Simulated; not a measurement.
Computed results, one entry a study.

**Hybrid functionals on random alloy of the diamond Si-Ge line, x = 0.125 (64 atoms)**

The cell holds 64 atoms: 56 Si and 8 Ge. Cell: a = 11.011 Å, b = 11.011 Å, c = 11.011 Å, α = 90.0°, β = 90.0°, γ = 90.0°. It derives from Si (diamond Si-Ge) and Ge, repeated 2×2×2. diamond Si-Ge: 64 atoms, 8 of 64 Si sites given to Ge at random, cell and internal coordinates interpolated linearly between the end members (Vegard's rule); not relaxed, displaced by a Gaussian of 0.02 A. Lattice constants are starting values near those of PBE.

| Property | Result |
| --- | --- |
| method | Kohn-Sham DFT, PBE, PAW (set soft_2), plane waves (and 7 further levels or steps) |
| program | unnamed code |
| settings of one run | cutoff 420 eV, 1×1×1 k-mesh, fixed occupations, threads 4, repeats 1×1×1, PAW set soft 2 |
| cost | 9 runs, 20 min in all on 4 threads of Intel Xeon Platinum 8488C (Sapphire Rapids), shared host (the runs of this entry) |
| notes | One k-point samples the zone, so gaps and level spacings can miss the band edges. The geometry was built by rule, was displaced at random and isn’t relaxed at this level: its force components are 0.37 eV/Å r.m.s. The host structure and its lattice constant were typed by rule, without a check against the phase diagram. |
| free energy per atom | -1093.0806 eV/atom |
| density | 2.679 g/cm³ |
| pressure | 0.5737 GPa |
| r.m.s. force component | 0.3669 eV/Å |
| spacing of highest filled and lowest empty level | 0.6335 eV |
| wall time of the 9 DFT runs | 20 min |

In order of size, the gap is 0.515 eV (LDA), 0.516 eV (PBEsol), 0.633 eV (PBE), 0.827 eV (r2SCAN), 1.25 eV (HSE06), 1.89 eV (B3LYP) and 1.93 eV (PBE0). Among the changes of functional, dispersion, potentials or spin set against this reference that can be judged, functional LDA moves the forces most, by 41 meV/Å r.m.s. (11 %). Left aside here: functional HSE06, support functions (23 meV/Å).

[Hosts, paths, dates, database ids (printed as entryN), source tags and the programs' standing remarks are cut or masked in the printed files.]
